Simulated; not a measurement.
# Scatterers in a linear Sn chain

Which defect blocks the current most, and in which spin?

Method: DFT PBEsol, plane waves, PAW; relaxation of a chain's period, in the first sound run; inputs show where later runs differ.

## 1. Starting point

The cell holds 1 atom: 1 Sn. Cell: a = 7.500 Å, b = 7.500 Å, c = 2.585 Å, α = 90.0°, β = 90.0°, γ = 90.0°. Vacuum lies along a and b. The structure's axis is c.

## 2. Relaxing the period

Band widths follow the bond lengths, so the chain is relaxed first. The atoms and the third cell vector are free; the box across stays fixed as vacuum. Moments are seeded so that a magnetic state can form if it lies lower. A Fermi-Dirac smearing is set since the result may be a metal. The pressure printed is a third of the stress's trace over the whole box, vacuum included; only the stress along the axis is relaxed.

Input file input.yaml:

```yaml
crystal:
  lattice:
    - [7.5, 0.0, 0.0]
    - [0.0, 7.5, 0.0]
    - [0.0, 0.0, 2.5854]
  atoms:
    - { symbol: Sn, position: [0.5, 0.5, 0.0], spin: 0.5 }
magnetization:
  spin_polarized: true
kpoints:
  mp_grid: { grid: [1, 1, 31] }
scf:
  occupations: { method: fermi_dirac, width: 0.05 }
hamiltonian:
  xc: pbesol
relax:
  cell: { fix: [a, b, alpha, beta, gamma] }
  max_steps: 60
```

Started as:

```
dft run input.yaml --threads 4 --pin off --max-ram 8192MiB --backend cpu --events-out ev --progress --plain --runs-dir out
```

Numbers of over 12 decimals in the logs are rounded to 6 here.

The program printed:

```text
Engine: dft, x86_64-unknown-linux-gnu
Pseudopotentials: kind: paw
Pseudopotential: Sn, paw, valence charge 14, recommended cutoff 420 eV (normal), Sn.paw
Functional definition: PBEsol
  exchange = pbesol_x
  correlation = pbesol_c
Crystal: 1 atoms, lattice volume = 145.429 Å³
Basis set: ecut = 420 eV, 2857 PW (Γ), exchange–correlation on 108×108×36 points (8 copies of the dense FFT grid, shifted against one another)
Bands: 12, of which v1, the nominal top of the filled ones, is band 7 counted from 1 (6 counted from 0)
Symmetry: 16 space group operations
Space group: P4/mmm (ITA 123), of the structure as read, at distance tolerance 5.3e-5 Å
Magnetic group: BNS 123.339 (UNI 999), of the structure as read, at distance tolerance 5.3e-5 Å
k-points: 16 of 31
Non-local potential: Sn, projectors of the file, l = 0: 2, l = 1: 2, l = 2: 2, l = 3: 2
PAW form: soft (Blöchl's): semilocal exchange-correlation on the pseudo side does not see the compensation charge
PAW frozen core: Sn, regenerated for the run's functional, and the local potential with it (the file was generated under x = pbe(κ = 0.804, μ = 0.219515), c = pbe(β = 0.066725))
PAW one-centre angular grid: Sn, 590 points (default); XC on 64 Gauss nodes
Initial density: superposition of atomic densities (neutral atoms: chi_scale 0, normalization atom)
Starting moments: Σ|m| = 0.5 μB on 1 of 1 site
Initial wavefunctions: pseudopotential atomic-orbital guess
Functional: x = pbesol(κ = 0.804, μ = 0.123457), c = pbesol(β = 0.046)
iter 1 solved again at ethr=1.34e-3 eV; its pass at ethr=3.10e-3 eV (dr2=1.87e-1 eV) is discarded
SCF iter   1: F=—  HF=-5948.206103 eV  |F-HF|=—  |Δ(HF+E_count)|=         —  Δρ=1.23e-2 (↑1.23e-2 ↓1.10e-2)  dr2=1.89e-1  dr2_m=1.57e-1  M=0.055 μB ∫|m|=0.055 μB  β_m=0.30  ethr=1.34e-3  ⟨swp⟩=1.0  Hψ=3453  notcnv=0
preconditioner: auto → none  [insulator: Δε(μ)=0.213 eV  Ē_g=9.006 eV  σ=0.050 eV  W_gap=0.52  n_scr=12 (ndim 8)  ℏωp=6.2 eV  f_vac=0.606  D(μ)=0.84/eV (n_scr^D=4)  ε∞_Penn≈1.5]
SCF iter   2: F=—  HF=-5948.170167 eV  |F-HF|=—  |Δ(HF+E_count)|=   3.59e-2  Δρ=8.42e-3 (↑8.42e-3 ↓7.81e-3)  dr2=6.58e-2  dr2_m=7.86e-2  M=0.046 μB ∫|m|=0.046 μB  β_m=0.30  ethr=1.34e-3  ⟨swp⟩=2.0  Hψ=481  notcnv=0
SCF iter   3: F=—  HF=-5948.152936 eV  |F-HF|=—  |Δ(HF+E_count)|=   1.72e-2  Δρ=5.59e-3 (↑5.31e-3 ↓5.59e-3)  dr2=8.41e-4  dr2_m=3.93e-2  M=0.038 μB ∫|m|=0.038 μB  β_m=0.30  ethr=4.70e-4  ⟨swp⟩=2.8  Hψ=708  notcnv=0
SCF iter   4: F=—  HF=-5948.156756 eV  |F-HF|=—  |Δ(HF+E_count)|=   3.82e-3  Δρ=3.91e-3 (↑3.78e-3 ↓3.91e-3)  dr2=1.60e-4  dr2_m=1.96e-2  M=0.032 μB ∫|m|=0.032 μB  β_m=0.30  ethr=6.01e-6  ⟨swp⟩=2.3  Hψ=699  notcnv=0
SCF iter   5: F=—  HF=-5948.158753 eV  |F-HF|=—  |Δ(HF+E_count)|=   2.00e-3  Δρ=2.73e-3 (↑2.70e-3 ↓2.73e-3)  dr2=2.85e-6  dr2_m=9.83e-3  M=0.026 μB ∫|m|=0.026 μB  β_m=0.30  ethr=1.15e-6  ⟨swp⟩=2.6  Hψ=545  notcnv=0
SCF iter   6: F=—  HF=-5948.159762 eV  |F-HF|=—  |Δ(HF+E_count)|=   1.01e-3  Δρ=1.92e-3 (↑1.92e-3 ↓1.92e-3)  dr2=2.60e-7  dr2_m=4.93e-3  M=0.022 μB ∫|m|=0.022 μB  β_m=0.30  ethr=2.03e-8  ⟨swp⟩=2.3  Hψ=614  notcnv=0
SCF iter   7: F=—  HF=-5948.160290 eV  |F-HF|=—  |Δ(HF+E_count)|=   5.28e-4  Δρ=1.36e-3 (↑1.36e-3 ↓1.36e-3)  dr2=2.28e-8  dr2_m=2.48e-3  M=0.018 μB ∫|m|=0.018 μB  β_m=0.30  ethr=1.86e-9  ⟨swp⟩=2.8  Hψ=664  notcnv=0
Mixer restart at iter 7: flushing history
spin-set hold released at iteration 7 (site moments contracting): the magnetisation degrees of freedom join the quasi-Newton model from the next iteration; the mixer history was flushed
SCF iter   8: F=—  HF=-5948.160571 eV  |F-HF|=—  |Δ(HF+E_count)|=   2.81e-4  Δρ=9.67e-4 (↑9.67e-4 ↓9.67e-4)  dr2=9.85e-9  dr2_m=1.25e-3  M=0.015 μB ∫|m|=0.015 μB  β_m=0.65  ethr=1.63e-10  ⟨swp⟩=3.5  Hψ=782  notcnv=0
SCF iter   9: F=—  HF=-5948.160915 eV  |F-HF|=—  |Δ(HF+E_count)|=   3.43e-4  Δρ=4.27e-5 (↑4.26e-5 ↓4.27e-5)  dr2=1.14e-9  dr2_m=2.43e-6  M=0.005 μB ∫|m|=0.005 μB  β_m=0.82  ethr=7.03e-11  ⟨swp⟩=4.0  Hψ=912  notcnv=0
SCF iter  10: F=—  HF=-5948.160926 eV  |F-HF|=—  |Δ(HF+E_count)|=   1.17e-5  Δρ=2.25e-5 (↑2.25e-5 ↓2.24e-5)  dr2=3.87e-10  dr2_m=6.74e-7  M=0.002 μB ∫|m|=0.003 μB  β_m=0.91  ethr=8.18e-12  ⟨swp⟩=5.2  Hψ=1251  notcnv=0
SCF iter  11: F=—  HF=-5948.160931 eV  |F-HF|=—  |Δ(HF+E_count)|=   4.23e-6  Δρ=1.54e-6 (↑1.51e-6 ↓1.54e-6)  dr2=3.27e-9  dr2_m=2.37e-9  M=0.000 μB ∫|m|=0.000 μB  β_m=0.95  ethr=2.76e-12  ⟨swp⟩=5.2  Hψ=1248  notcnv=0
SCF iter  12: F=—  HF=-5948.160931 eV  |F-HF|=—  |Δ(HF+E_count)|=   1.70e-8  Δρ=7.14e-7 (↑6.89e-7 ↓7.14e-7)  dr2=2.81e-9  dr2_m=4.85e-11  M=0.000 μB ∫|m|=0.000 μB  β_m=0.76  ethr=2.76e-12  ⟨swp⟩=4.0  Hψ=1012  notcnv=0
SCF iter  13: F=-5948.160931 eV  HF=-5948.160931 eV  |F-HF|=2.64e-11  |Δ(HF+E_count)|=   1.47e-9  Δρ=8.69e-8 (↑8.65e-8 ↓8.69e-8)  dr2=2.71e-13  dr2_m=9.96e-12  M=0.000 μB ∫|m|=0.000 μB  ethr=2.76e-12  ⟨swp⟩=3.0  Hψ=964  notcnv=0
WARN: the starting moments were not kept: the SCF closed with an absolute magnetisation of 5.6e-6 μB, where they sum to 0.5 μB in size (1 site). That is at most 0.1 of that sum. Measured as dr2_m measures the in/out step, that magnetisation stands 2.0e-12 eV from none, at or under the dr2_threshold of 1.0e-7 eV: it is no larger than a step whose dr2_m would equal this threshold. The system may hold no moment; this SC [...]
SCF 1 converged in 13 iterations: F = -5948.160931 eV  dr2 = 2.71e-13
  greatest PAW one-centre occupation: 0.992 electrons in one spin orbital (limit 2), on the Sn atom at site 0 (counted from 0), in its partial waves of l = 2
relax step   1: F+E_penalty+E_count = -5948.16093070 eV  Δ(F+E_penalty+E_count) = +0.000e0 eV  max|allowed force component| = 0.000e0 eV/Å  Δτ_max = 0.0000 Å  P = +1.104 GPa  Ω = 145.429 Å³  fix = [a, b, alpha, beta, gamma]  reactions: a +0.237, b +0.237 GPa  (13 SCF iters, dr2 threshold 1.00e-7 eV, accepted)
Crystal: 1 atoms, lattice volume = 152.373 Å³
Basis set: ecut = 420 eV, 3033 PW (Γ), exchange–correlation on 108×108×36 points (8 copies of the dense FFT grid, shifted against one another)
Initial density: handed on by an earlier stage of this run
Starting moments: Σ|m| = 0.5 μB on 1 of 1 site; this step starts from the density that it was given
Initial wavefunctions: those handed on with the density
iter 1 solved again at ethr=4.03e-5 eV; its pass at ethr=3.10e-3 eV (dr2=5.64e-3 eV) is discarded
SCF iter   1: F=—  HF=-5948.208147 eV  |F-HF|=—  |Δ(HF+E_count)|=         —  Δρ=8.61e-4 (↑8.23e-4 ↓8.61e-4)  dr2=5.89e-3  dr2_m=2.28e-4  M=-0.007 μB ∫|m|=0.008 μB  β_m=0.30  ethr=4.03e-5  ⟨swp⟩=1.7  Hψ=3326  notcnv=0
[...]
preconditioner: auto → LDOS  [metal: Δε(μ)=0.052 eV  Ē_g=8.393 eV  σ=0.050 eV  W_gap=0.25  n_scr=12 (ndim 8)  ℏωp=6.0 eV  f_vac=0.630  D(μ)=1.86/eV (n_scr^D=8)]
spin=Collinear: LDOS preconditioning applied to the charge; magnetization (m = ρ↑ − ρ↓) channel mixes plain (no charge-response kernel on spin).
SCF iter   2: F=—  HF=-5948.206895 eV  |F-HF|=—  |Δ(HF+E_count)|=   5.19e-7  Δρ=1.24e-5 (↑1.24e-5 ↓1.24e-5)  dr2=1.74e-7  dr2_m=2.17e-12  M=-0.000 μB ∫|m|=0.000 μB  β_m=0.56  ethr=2.80e-9  ⟨swp⟩=2.2  Hψ=578  notcnv=0
SCF iter   3: F=—  HF=-5948.206896 eV  |F-HF|=—  |Δ(HF+E_count)|=   3.33e-7  Δρ=1.88e-6 (↑1.88e-6 ↓1.88e-6)  dr2=2.99e-9  dr2_m=3.24e-13  M=-0.000 μB ∫|m|=0.000 μB  β_m=0.63  ethr=1.24e-9  ⟨swp⟩=2.4  Hψ=608  notcnv=0
SCF iter   4: F=—  HF=-5948.206896 eV  |F-HF|=—  |Δ(HF+E_count)|=   1.21e-8  Δρ=3.07e-7 (↑3.04e-7 ↓3.07e-7)  dr2=1.33e-10  dr2_m=5.56e-14  M=-0.000 μB ∫|m|=0.000 μB  β_m=0.77  ethr=2.14e-11  ⟨swp⟩=2.1  Hψ=458  notcnv=0
SCF iter   5: F=-5948.206896 eV  HF=-5948.206896 eV  |F-HF|=8.19e-12  |Δ(HF+E_count)|=   4.59e-9  Δρ=4.48e-8 (↑4.48e-8 ↓4.44e-8)  dr2=6.08e-12  dr2_m=9.30e-15  M=-0.000 μB ∫|m|=0.000 μB  ethr=1.00e-12  ⟨swp⟩=6.4  Hψ=1519  notcnv=0
the starting moments were not kept: the SCF closed with an absolute magnetisation of 5.6e-7 μB, where they sum to 0.5 μB in size (1 site). That is at most 0.1 of that sum. Measured as dr2_m measures the in/out step, that magnetisation stands 2.3e-14 eV from none, at or under the dr2_threshold of 1.0e-11 eV: it is no larger than a step whose dr2_m would equal this threshold.
SCF 3 converged in 5 iterations: F = -5948.206896 eV  dr2 = 6.08e-12
relax step   3: F+E_penalty+E_count = -5948.20689561 eV  Δ(F+E_penalty+E_count) = -4.060e-4 eV  max|allowed force component| = 0.000e0 eV/Å  Δτ_max = 0.0000 Å  P = +0.140 GPa  Ω = 152.373 Å³  fix = [a, b, alpha, beta, gamma]  reactions: a +0.236, b +0.236 GPa  stress off target by 5.28e-2 GPa on what of the cell is left free  SCF on the basis re-selected at this cell (its energy is not comparable with the rows above)  (5 SCF iters)
[...]
relax step   4: F+E_penalty+E_count = -5948.20694177 eV  Δ(F+E_penalty+E_count) = -4.616e-5 eV  max|allowed force component| = 0.000e0 eV/Å  Δτ_max = 0.0000 Å  P = +0.143 GPa  Ω = 152.246 Å³  energy of the carried Pulay correction = +7.750e-6 eV  fix = [a, b, alpha, beta, gamma]  reactions: a +0.237, b +0.237 GPa  (6 SCF iters, dr2 threshold 6.98e-9 eV, accepted)
[...]
relax step   5: F+E_penalty+E_count = -5948.20704281 eV  Δ(F+E_penalty+E_count) = -1.010e-4 eV  max|allowed force component| = 0.000e0 eV/Å  Δτ_max = 0.0000 Å  P = +0.164 GPa  Ω = 151.622 Å³  energy of the carried Pulay correction = +4.587e-5 eV  fix = [a, b, alpha, beta, gamma]  reactions: a +0.238, b +0.238 GPa  (7 SCF iters, accepted)
iter 1 solved again at ethr=6.19e-7 eV; its pass at ethr=3.10e-3 eV (dr2=8.66e-5 eV) is discarded
SCF iter   1: F=—  HF=-5948.206996 eV  |F-HF|=—  |Δ(HF+E_count)|=         —  Δρ=2.05e-6 (↑2.05e-6 ↓2.05e-6)  dr2=5.36e-9  dr2_m=8.36e-12  M=0.000 μB ∫|m|=0.000 μB  β_m=0.30  ethr=6.19e-7  ⟨swp⟩=3.4  Hψ=3706  notcnv=0
eigensolver tolerance schedule: the retry pair's looser diagonalisation over-reported the residual by 16159.11 of it (diagonalisation noise at an unbounded share of the residual, at the tolerance the schedule requests for it); recorded, not acted on — ethr = c·dr2/N_el stays at c = 1.0e-1
preconditioner: auto → LDOS  [metal: Δε(μ)=0.103 eV  Ē_g=8.434 eV  σ=0.050 eV  W_gap=0.46  n_scr=12 (ndim 8)  ℏωp=6.0 eV  f_vac=0.630  D(μ)=1.61/eV (n_scr^D=8)]
spin=Collinear: LDOS preconditioning applied to the charge; magnetization (m = ρ↑ − ρ↓) channel mixes plain (no charge-response kernel on spin).
SCF iter   2: F=—  HF=-5948.206996 eV  |F-HF|=—  |Δ(HF+E_count)|=   1.68e-7  Δρ=1.37e-6 (↑1.36e-6 ↓1.37e-6)  dr2=2.04e-9  dr2_m=6.51e-12  M=0.000 μB ∫|m|=0.000 μB  β_m=0.49  ethr=3.83e-11  ⟨swp⟩=3.1  Hψ=782  notcnv=0
SCF iter   3: F=—  HF=-5948.206996 eV  |F-HF|=—  |Δ(HF+E_count)|=   5.47e-9  Δρ=4.01e-7 (↑3.98e-7 ↓4.01e-7)  dr2=1.45e-10  dr2_m=3.20e-12  M=0.000 μB ∫|m|=0.000 μB  β_m=0.55  ethr=1.46e-11  ⟨swp⟩=2.2  Hψ=483  notcnv=0
SCF iter   4: F=-5948.206996 eV  HF=-5948.206996 eV  |F-HF|=2.55e-11  |Δ(HF+E_count)|=  6.42e-10  Δρ=7.43e-8 (↑7.04e-8 ↓7.43e-8)  dr2=9.31e-12  dr2_m=1.47e-12  M=0.000 μB ∫|m|=0.000 μB  ethr=1.00e-12  ⟨swp⟩=4.2  Hψ=1668  notcnv=0
the starting moments were not kept: the SCF closed with an absolute magnetisation of 7.3e-6 μB, where they sum to 0.5 μB in size (1 site). That is at most 0.1 of that sum. Measured as dr2_m measures the in/out step, that magnetisation stands 3.6e-12 eV from none, at or under the dr2_threshold of 1.0e-11 eV: it is no larger than a step whose dr2_m would equal this threshold.
SCF 6 converged in 4 iterations: F = -5948.206996 eV  dr2 = 9.31e-12
relax step   6: F+E_penalty+E_count = -5948.20699596 eV  Δ(F+E_penalty+E_count) = +4.686e-5 eV  max|allowed force component| = 0.000e0 eV/Å  Δτ_max = 0.0000 Å  P = +0.164 GPa  Ω = 151.622 Å³  fix = [a, b, alpha, beta, gamma]  reactions: a +0.238, b +0.238 GPa  stress off target by 1.75e-2 GPa on what of the cell is left free  SCF on the basis re-selected at this cell (its energy is not comparable with the rows above)  (4 SCF iters)
basis re-selected at this cell: Δ(F+E_penalty+E_count) = +4.686e-5 eV, ΔP = +0.000 GPa vs the last step (what re-selecting the basis moved, of the pressure what is left beyond the Pulay correction that the steps carried, after the strain that the cell walked since its last selection, with what the two solves' SCF thresholds leave and, on support functions, any second-order correction that the steps lacked; it is no measure of the basis error at this ecutwfc). This SCF's stress stands 1.75e-2 GPa from its target on what of the cell is left free (relax.cell.stress_tol is 5.00e-2 GPa) and its largest allowed force component is 0.00e0 eV/Å (relax.f_tol is 1.00e-2 eV/Å): [rest of the remark cut]
SCF converged after 4 iterations
Magnetization: 0.0000 μB (7.0000 up, 7.0000 down)
Absolute magnetization: 0.0000 μB (∫|ρ↑−ρ↓|, with the PAW one-centre terms)
Spin contamination: 0.0000 ħ² per cell (⟨S²⟩ above its minimum at these occupations)
Per-site moments (μB) at R_I (Å): [(2.0873073758429796e-6, 1.111891)]
Free energy (F): -5948.206996 eV
Harris-Foulkes:  -5948.206996 eV  (|F-HF|=2.55e-11)
Internal energy: -5948.194893 eV  (E = F + TS)
E sigma→0 (E₀):  -5948.200944 eV
Entropy (-TS):   -0.012103 eV (-12.103 meV/atom)
Fermi energy:    -1.783249 eV
--- Per-component energies (eV) ---
  E_band       = -252.623812
  E_kinetic    = 186.019016
  E_local      = -2519.578059  (includes V_loc(G=0)·N_el)
  E_nonlocal   = -30.767196
  E_hartree    = 1279.694307
  E_xc         = -377.941272
  E_vxc        = -94.992521  (∫ρ·V_xc dr)
  E_paw        = -4063.793756  (= ΣΔE_a)
  E_vpaw       = -352.693594  (= ΣTr[D̂ρ^β])
  E_aug_tail   = -0.000000  (compensation charges beyond the density's cutoff)
  E_ewald      = -422.112772
  E_core_change = 0.284840  (= ΣΔE_core)
  E_smearing   = -0.012103  (= −TS)
  E_closure    = 0.000000  (closes the sum)
  Σ components = -5948.206996   (vs F -5948.206996, Δ=0.00e0)
--- Forces (eV/Å), atoms counted from 1 ---
  atom   1  Sn    -0.00000000     0.00000000     0.00000000
  max |Σ_I F_I| component: 6.31e-30 eV/Å
--- Stress (GPa, compression-positive) ---
        0.237956       0.000000       0.000000
        0.000000       0.237956       0.000000
        0.000000       0.000000       0.017511
  P = ⅓ Tr σ = 0.1645 GPa (1.645 kbar)
--- Relaxed structure (4 steps of the walk, 4 accepted, 2 SCFs on fresh bases) ---
  F+E_penalty+E_count = -5948.20699596 eV   max|allowed force component| = 0.000e0 eV/Å   (the final SCF, on the basis selected at the relaxed cell)
  cell:  # Å, volume = 151.6215 Å³
    - [7.5, 0.0, 0.0]
    - [0.0, 7.5, 0.0]
    - [0.0, 0.0, 2.695494]
  atoms:
    - { symbol: Sn, position: [0.5, 0.5, 0.0] }
```

The job ended after 5 s (4 threads of AMD EPYC 7B13 (Zen 3), shared host; peak memory 0.48 GiB; 18 s of CPU time).

Relaxation path:

| step | energy less that of the first step (eV) | largest force component (eV/Å) | pressure (GPa) | volume (Å³) |
| --- | --- | --- | --- | --- |
| 1 | 0.0000 | 0.0000 | 1.10 | 145.43 |
| 2 | -0.0456 | 0.0000 | 0.14 | 152.37 |
| 3* | -0.0460 | 0.0000 | 0.14 | 152.37 |
| 4 | -0.0460 | 0.0000 | 0.14 | 152.25 |
| 5 | -0.0461 | 0.0000 | 0.16 | 151.62 |
| 6* | -0.0461 | 0.0000 | 0.16 | 151.62 |

Relaxation steps marked * repeat the geometry before them on a plane-wave basis chosen anew for their cell, so energy and pressure can jump there.

| cell as run | before | after | change |
| --- | --- | --- | --- |
| c (Å) | 2.585 | 2.695 | +4.3 % |

The relaxed structure:

```xyz
1
Lattice="7.5000 0.0000 0.0000 0.0000 7.5000 0.0000 0.0000 0.0000 2.6955" Properties=species:S:1:pos:R:3
Sn    3.7500    3.7500    0.0000
```

Numbers from this step:

```
energy at zero smearing    : -5948.2009 eV
cell length along the wire : 2.695 Å
```

The cell's length comes to 2.695 Å with no moment.

(Continued in part 2 of 5.)

[Logs are printed without paths, hosts, clocks, repeated set-up lines and the standing remarks that a program may print on its own settings, such as how far it seeks lower states.]

[Hosts, paths, dates, database ids (printed as entryN), source tags and the programs' standing remarks are cut or masked in the printed files.]
